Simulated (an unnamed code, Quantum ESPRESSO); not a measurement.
# Sc2COS MXene, 1 layer: simulated STM images, part 2 of 4

Wanted: constant-height and constant-current maps of Sc2COS MXene, 1 layer.

Quantum ESPRESSO 7.5; plane-wave DFT, PBE, GBRV ultrasoft pseudopotentials; geometry and cross-check by the unnamed code with PAW datasets.

So far. Step 2 (Geometry from the unnamed code): The relaxation lowers the energy by 220 meV an atom.

### 3. Ground state

The faces differ, yet the run goes without a dipole correction: the window maps sit close to the surface, but its vacuum levels are no clean work functions.

Level of this step: plane-wave DFT, PBE, GBRV ultrasoft pseudopotentials (Quantum ESPRESSO 7.5).

Contents of scf.in:

```
&control
  prefix = 'scf'
  outdir = './out'
  pseudo_dir = './pseudo'
  calculation = 'scf'
  tprnfor = .true.
/
&system
  ibrav = 0
  nat = 5
  ntyp = 4
  ecutwfc = 40
  ecutrho = 200
  occupations = 'smearing'
  smearing = 'gaussian'
  degauss = 0.01
/
&electrons
  conv_thr = 1e-07
  mixing_beta = 0.4
  electron_maxstep = 120
  mixing_mode = 'local-TF'
/
ATOMIC_SPECIES
  S   32.0600  s_pbe_v1.4.uspp.F.UPF
  Sc  44.9559  sc_pbe_v1.uspp.F.UPF
  C   12.0110  c_pbe_v1.2.uspp.F.UPF
  O   15.9990  o_pbe_v1.2.uspp.F.UPF
CELL_PARAMETERS angstrom
  3.22607999997639 0.00000000000000 0.00000000000000
  -1.61303999998819 2.79386723462045 0.00000000000000
  0.00000000000000 0.00000000000000 21.48303684450000
ATOMIC_POSITIONS crystal
  S   0.333333333333 0.666666666667 0.370234247612
  Sc  0.666666666667 0.333333333333 0.450361546440
  C   -0.000000000000 0.000000000000 0.510165256705
  Sc  0.333333333333 0.666666666667 0.589220331093
  O   0.666666666667 0.333333333333 0.624241502151
K_POINTS automatic
  12 12 1 0 0 0
```

Command:

```
OMP_NUM_THREADS=1 mpirun -n 2 pw.x -nk 2 -in scf.in > scf.out
```

What it wrote:

```text
Program PWSCF v.7.5 starts
[citation notice left out]

     Parallel version (MPI & OpenMP), running on       2 processor cores
     Number of MPI processes:                 2
     Threads/MPI process:                     1

     MPI processes distributed on     1 nodes
[...]
Current dimensions of program PWSCF are:
     Max number of different atomic species (ntypx) = 10
     Max number of k-points (npk) =  40000
     Max angular momentum in pseudopotentials (lmaxx) =  4
     Message from routine setup:
     using ibrav=0 with symmetry is DISCOURAGED, use correct ibrav instead

     K-points division:     npool     =       2
     Subspace diagonalization in iterative solution of the eigenvalue problem:
     a serial algorithm will be used

     G-vector sticks info
     --------------------
     sticks:   dense  smooth     PW     G-vecs:    dense   smooth      PW
     Sum         511     421    121                62541    44815    7555

     Using Slab Decomposition

     bravais-lattice index     =            0
     lattice parameter (alat)  =       6.0964  a.u.
     unit-cell volume          =    1306.6918 (a.u.)^3
     number of atoms/cell      =            5
     number of atomic types    =            4
     number of electrons       =        38.00
     number of Kohn-Sham states=           23
     kinetic-energy cutoff     =      40.0000  Ry
     charge density cutoff     =     200.0000  Ry
     scf convergence threshold =      1.0E-07
     mixing beta               =       0.4000
     number of iterations used =            8  local-TF  mixing
     Exchange-correlation= SLA  PW   PBE  PBE
                           (   1   4   3   4   0   0   0)

     celldm(1)=   6.096408  celldm(2)=   0.000000  celldm(3)=   0.000000
     celldm(4)=   0.000000  celldm(5)=   0.000000  celldm(6)=   0.000000

     crystal axes: (cart. coord. in units of alat)
               a(1) = (   1.000000   0.000000   0.000000 )
               a(2) = (  -0.500000   0.866025   0.000000 )
               a(3) = (   0.000000   0.000000   6.659177 )

     reciprocal axes: (cart. coord. in units 2 pi/alat)
               b(1) = (  1.000000  0.577350 -0.000000 )
               b(2) = (  0.000000  1.154701  0.000000 )
               b(3) = (  0.000000 -0.000000  0.150169 )

     PseudoPot. # 1 for S  read from file:
     ./pseudo/s_pbe_v1.4.uspp.F.UPF
     Pseudo is Ultrasoft + core correction, Zval =  6.0
     Generated by new atomic code, or converted to UPF format
     Using radial grid of  907 points,  6 beta functions with:
                l(1) =   0
                l(2) =   0
                l(3) =   1
                l(4) =   1
                l(5) =   2
                l(6) =   2
     Q(r) pseudized with  8 coefficients,  rinner =    1.300   1.300   1.300
                                                       1.300   1.300

     PseudoPot. # 2 for Sc read from file:
     ./pseudo/sc_pbe_v1.uspp.F.UPF
     Pseudo is Ultrasoft + core correction, Zval = 11.0
     Generated by new atomic code, or converted to UPF format
     Using radial grid of  849 points,  6 beta functions with:
                l(1) =   0
                l(2) =   0
                l(3) =   1
                l(4) =   1
                l(5) =   2
                l(6) =   2
     Q(r) pseudized with  6 coefficients,  rinner =    1.200   1.200   1.200
                                                       1.200   1.200

     PseudoPot. # 3 for C  read from file:
     ./pseudo/c_pbe_v1.2.uspp.F.UPF
     Pseudo is Ultrasoft + core correction, Zval =  4.0
     Generated by new atomic code, or converted to UPF format
     Using radial grid of  721 points,  4 beta functions with:
                l(1) =   0
                l(2) =   0
                l(3) =   1
                l(4) =   1
     Q(r) pseudized with  8 coefficients,  rinner =    1.100   1.100   1.100

     PseudoPot. # 4 for O  read from file:
     ./pseudo/o_pbe_v1.2.uspp.F.UPF
     Pseudo is Ultrasoft + core correction, Zval =  6.0
     Generated by new atomic code, or converted to UPF format
     Using radial grid of  737 points,  5 beta functions with:
                l(1) =   0
                l(2) =   0
                l(3) =   1
                l(4) =   1
                l(5) =   2
     Q(r) pseudized with  8 coefficients,  rinner =    0.900   0.900   0.900
                                                       0.900   0.900

     atomic species   valence    mass     pseudopotential
     S                 6.00    32.06000     S ( 1.00)
     Sc               11.00    44.95590     Sc( 1.00)
     C                 4.00    12.01100     C ( 1.00)
     O                 6.00    15.99900     O ( 1.00)

      6 Sym. Ops. (no inversion) found

   Cartesian axes

     site n.     atom                  positions (alat units)
         1        S      tau(   1) = (  -0.0000000   0.5773503   2.4654553  )
         2        Sc     tau(   2) = (   0.5000000   0.2886751   2.9990371  )
         3        C      tau(   3) = (   0.0000000   0.0000000   3.3972806  )
         4        Sc     tau(   4) = (  -0.0000000   0.5773503   3.9237223  )
         5        O      tau(   5) = (   0.5000000   0.2886751   4.1569345  )

     number of k points=    19  Gaussian smearing, width (Ry)=  0.0100
                       cart. coord. in units 2pi/alat
        k(    1) = (   0.0000000   0.0000000   0.0000000), wk =   0.0138889
        k(    2) = (   0.0000000   0.0962250   0.0000000), wk =   0.0833333
        k(    3) = (   0.0000000   0.1924501   0.0000000), wk =   0.0833333
        k(    4) = (   0.0000000   0.2886751   0.0000000), wk =   0.0833333
        k(    5) = (   0.0000000   0.3849002   0.0000000), wk =   0.0833333
        k(    6) = (   0.0000000   0.4811252   0.0000000), wk =   0.0833333
        k(    7) = (   0.0000000  -0.5773503   0.0000000), wk =   0.0416667
        k(    8) = (   0.0833333   0.1443376   0.0000000), wk =   0.0833333
        k(    9) = (   0.0833333   0.2405626   0.0000000), wk =   0.1666667
        k(   10) = (   0.0833333   0.3367877   0.0000000), wk =   0.1666667
[...]
k(   19) = (   0.3333333   0.5773503   0.0000000), wk =   0.0277778

     Dense  grid:    62541 G-vectors     FFT dimensions: (  27,  27, 192)

     Smooth grid:    44815 G-vectors     FFT dimensions: (  25,  25, 180)

     Check: negative core charge=   -0.000002

     Initial potential from superposition of free atoms

[...]
negative rho (up, down):  8.497E-06 0.000E+00

[...]
total energy              =    -256.82051873 Ry
     estimated scf accuracy    <       0.32493496 Ry

     iteration #  3     ecut=    40.00 Ry     beta= 0.40
[...]
negative rho (up, down):  3.102E-06 0.000E+00

[...]
total energy              =    -256.84812142 Ry
     estimated scf accuracy    <       0.07083480 Ry

     iteration #  4     ecut=    40.00 Ry     beta= 0.40
[...]
negative rho (up, down):  1.924E-06 0.000E+00

[...]
total energy              =    -256.84696469 Ry
     estimated scf accuracy    <       0.06092397 Ry

     iteration #  5     ecut=    40.00 Ry     beta= 0.40
[...]
negative rho (up, down):  1.940E-06 0.000E+00

[...]
total energy              =    -256.84519826 Ry
     estimated scf accuracy    <       0.01939710 Ry

     iteration #  6     ecut=    40.00 Ry     beta= 0.40
[...]
negative rho (up, down):  1.126E-06 0.000E+00

[...]
total energy              =    -256.84480818 Ry
     estimated scf accuracy    <       0.01362005 Ry

     iteration #  7     ecut=    40.00 Ry     beta= 0.40
[...]
negative rho (up, down):  1.987E-06 0.000E+00

[...]
total energy              =    -256.84440539 Ry
     estimated scf accuracy    <       0.00509537 Ry

     iteration #  8     ecut=    40.00 Ry     beta= 0.40
[...]
negative rho (up, down):  8.433E-05 0.000E+00

[...]
total energy              =    -256.84433377 Ry
     estimated scf accuracy    <       0.00395505 Ry

     iteration #  9     ecut=    40.00 Ry     beta= 0.40
[...]
negative rho (up, down):  7.956E-03 0.000E+00

[...]
total energy              =    -256.84418105 Ry
     estimated scf accuracy    <       0.00223046 Ry

     iteration # 10     ecut=    40.00 Ry     beta= 0.40
[...]
negative rho (up, down):  6.298E-03 0.000E+00

[...]
total energy              =    -256.84392900 Ry
     estimated scf accuracy    <       0.00316676 Ry

     iteration # 11     ecut=    40.00 Ry     beta= 0.40
[...]
negative rho (up, down):  6.190E-03 0.000E+00

[...]
total energy              =    -256.84405846 Ry
     estimated scf accuracy    <       0.00027455 Ry

     iteration # 12     ecut=    40.00 Ry     beta= 0.40
[...]
negative rho (up, down):  9.460E-04 0.000E+00

[...]
total energy              =    -256.84400066 Ry
     estimated scf accuracy    <       0.00012581 Ry

     iteration # 13     ecut=    40.00 Ry     beta= 0.40
[...]
negative rho (up, down):  1.528E-03 0.000E+00

[...]
total energy              =    -256.84404141 Ry
     estimated scf accuracy    <       0.00005793 Ry

     iteration # 14     ecut=    40.00 Ry     beta= 0.40
[...]
negative rho (up, down):  1.506E-03 0.000E+00

[...]
total energy              =    -256.84404426 Ry
     estimated scf accuracy    <       0.00000868 Ry

     iteration # 15     ecut=    40.00 Ry     beta= 0.40
[...]
negative rho (up, down):  1.103E-03 0.000E+00

[...]
total energy              =    -256.84403886 Ry
     estimated scf accuracy    <       0.00000631 Ry

     iteration # 16     ecut=    40.00 Ry     beta= 0.40
[...]
negative rho (up, down):  1.064E-03 0.000E+00

[...]
total energy              =    -256.84404022 Ry
     estimated scf accuracy    <       0.00000727 Ry

     iteration # 17     ecut=    40.00 Ry     beta= 0.40
[...]
negative rho (up, down):  1.087E-03 0.000E+00

[...]
total energy              =    -256.84404078 Ry
     estimated scf accuracy    <       0.00000113 Ry

     iteration # 18     ecut=    40.00 Ry     beta= 0.40
[...]
negative rho (up, down):  1.045E-03 0.000E+00

[...]
total energy              =    -256.84404040 Ry
     estimated scf accuracy    <       0.00000055 Ry

     iteration # 19     ecut=    40.00 Ry     beta= 0.40
[...]
negative rho (up, down):  1.008E-03 0.000E+00

[...]
End of self-consistent calculation

          k = 0.0000 0.0000 0.0000 (  5553 PWs)   bands (ev):

   -48.7774 -48.5479 -27.5399 -27.2801 -27.2419 -27.2419 -27.0485 -27.0485
   -17.7604 -13.3221 -10.2375  -4.5079  -4.0035  -4.0035  -3.4700  -1.2982
    -1.0732  -1.0732   0.6980   0.6980   2.6522   2.8287   2.8288

          k = 0.0000 0.0962 0.0000 (  5559 PWs)   bands (ev):

   -48.7733 -48.5444 -27.5340 -27.2977 -27.2599 -27.2493 -27.0779 -27.0548
   -17.7201 -13.2420 -10.1874  -4.4664  -4.0170  -3.9550  -3.4119  -1.6557
    -1.0701  -0.8683   0.1371   0.4873   2.6106   2.9426   2.9944

          k = 0.0000 0.1925 0.0000 (  5541 PWs)   bands (ev):

   -48.7620 -48.5347 -27.5259 -27.3927 -27.2695 -27.2524 -27.1570 -27.0719
   -17.6155 -13.0152 -10.0406  -4.4112  -3.9396  -3.8247  -3.3289  -2.1180
    -1.0998  -1.0882  -0.7245   0.0793   2.2789   3.1232   3.2294

          k = 0.0000 0.2887 0.0000 (  5565 PWs)   bands (ev):

   -48.7466 -48.5215 -27.5925 -27.4479 -27.2969 -27.2644 -27.2323 -27.0951
   -17.4856 -12.6822  -9.8099  -4.4242  -3.6871  -3.6529  -3.3586  -2.7086
    -1.9628  -1.1877  -0.9924  -0.2530   1.8987   3.2641   3.4507

          k = 0.0000 0.3849 0.0000 (  5578 PWs)   bands (ev):

   -48.7311 -48.5083 -27.7260 -27.4377 -27.3598 -27.3241 -27.2151 -27.1182
   -17.3702 -12.3151  -9.5255  -4.4973  -3.8022  -3.5026  -3.4916  -3.2077
    -2.1436  -1.3668  -1.3541  -0.4222   1.6243   3.3210   3.7691

          k = 0.0000 0.4811 0.0000 (  5582 PWs)   bands (ev):

   -48.7197 -48.4985 -27.8273 -27.4626 -27.3900 -27.3439 -27.2017 -27.1350
   -17.2947 -12.0180  -9.2588  -4.7582  -4.4236  -3.4838  -3.3828  -2.9889
    -2.2625  -1.5662  -1.5240  -0.4854   1.4559   3.3902   4.0272

[...]
the Fermi energy is    -0.9769 ev

!    total energy              =    -256.84404041 Ry
     estimated scf accuracy    <       0.00000008 Ry
     smearing contrib. (-TS)   =      -0.00207737 Ry
     internal energy E=F+TS    =    -256.84196305 Ry

     The total energy is F=E-TS. E is the sum of the following terms:
     one-electron contribution =   -1850.16805784 Ry
     hartree contribution      =     927.44376550 Ry
     xc contribution           =     -46.12057012 Ry
     ewald contribution        =     712.00289941 Ry

     convergence has been achieved in  19 iterations

     negative rho (up, down):  1.008E-03 0.000E+00

     Forces acting on atoms (cartesian axes, Ry/au):

     atom    1 type  1   force =     0.00000000    0.00000000   -0.00093921
     atom    2 type  2   force =     0.00000000    0.00000000    0.00063599
     atom    3 type  3   force =     0.00000000    0.00000000    0.00043935
     atom    4 type  2   force =     0.00000000    0.00000000    0.00004914
     atom    5 type  4   force =     0.00000000    0.00000000   -0.00018527

     Total force =     0.001231     Total SCF correction =     0.001131
     SCF correction compared to forces is large: reduce conv_thr to get better values

[...]
=------------------------------------------------------------------------------=
   JOB DONE.
=------------------------------------------------------------------------------=
```

Hardware: 2 MPI ranks of AMD EPYC 9R45, shared host.

This step gave:

* free energy: -3494.5412 eV
* energy at zero smearing: -3494.5271 eV
* Fermi energy: -0.9769 eV

Routines nest. By routine:

```csv
routine,calls
PWSCF,1
electrons,1
c_bands,19
cegterg,190
h_psi,770
fftw,25250
vloc_psi,770
sum_band,19
newd,20
init_run,1
mix_rho,19
calbec,1000
ffts,2253
h_psi:calbec,770
```

### 4. Electrostatic potential

The electrostatic potential (plot_num = 11) is written and averaged over planes.

Contents of pot.in:

```
&inputpp
  prefix = 'scf'
  outdir = './out'
  filplot = 'pot.dat'
  plot_num = 11
/
```

Command:

```
OMP_NUM_THREADS=1 mpirun -n 2 pp.x -in pot.in > pot.out
```

What it wrote:

```text
[banner, memory and clock lines left out]
Program POST-PROC v.7.5 starts

          URL

     ./out/scf.save/

     IMPORTANT: XC functional enforced from input :
     Exchange-correlation= PBE
                           (   1   4   3   4   0   0   0)
     Any further DFT definition will be discarded
     Please, verify this is what you really want

     Check: negative core charge=   -0.000002

     negative rho (up, down):  1.008E-03 0.000E+00

     Calling punch_plot, plot_num =  11
     Writing data to file  pot.dat
     Message from routine chdens:
     namelist plot not found or invalid, exiting
```

Hardware: 2 MPI ranks.

This step gave:

- slope of the potential above: 0.004887 eV/Å
- upper vacuum line continued to the top atoms, over the Fermi level: 6.542 eV
- slope of the potential below: 0.004868 eV/Å
- lower vacuum line continued to the bottom atoms, over the Fermi level: 6.620 eV

The potential energy, planar mean oscillates, so the rows of the table below give means over windows of 1 Å about each position, cut where the curve ends. Its maxima inside the range that stand out by 2 % of the span (Å: eV): 8.7: -2.16, 10.5: -4.39, 11.6: -0.0805. Its minima: 7.9: -11.8, 9.6: -11.7, 11.0: -6.37, 12.8: -12.0.

Electrostatic potential energy of an electron; zero at the Fermi level. Potential energy, planar mean against z; means over each step:

```csv
z (Å),"potential energy, planar mean (eV)"
0,6.58
1,6.59
2,6.59
3,6.60
4,6.60
5,6.60
6,6.47
7,3.14
8,-8.95
9,-5.25
10,-8.57
11,-4.48
12,-4.35
13,-11.2
14,1.42
15,6.37
16,6.55
17,6.56
18,6.56
19,6.57
20,6.57
21,6.58
```

A straight line through the vacuum has a slope of 5 meV/Å; the tail of the density may enter that fit.

[end of part 2 of 4]

[Logs are printed without paths, hosts, clocks, repeated set-up lines and the standing remarks that a program may print on its own settings, such as how far it seeks lower states.]

[Hosts, paths, dates, database ids (printed as entryN), source tags and the programs' standing remarks are cut or masked in the printed files.]

[Maps of the electrostatic potential energy from the unnamed code leave out the sawtooth potential of an applied field or a dipole correction, so their vacuum need not be flat; planar profiles and work functions include it.]
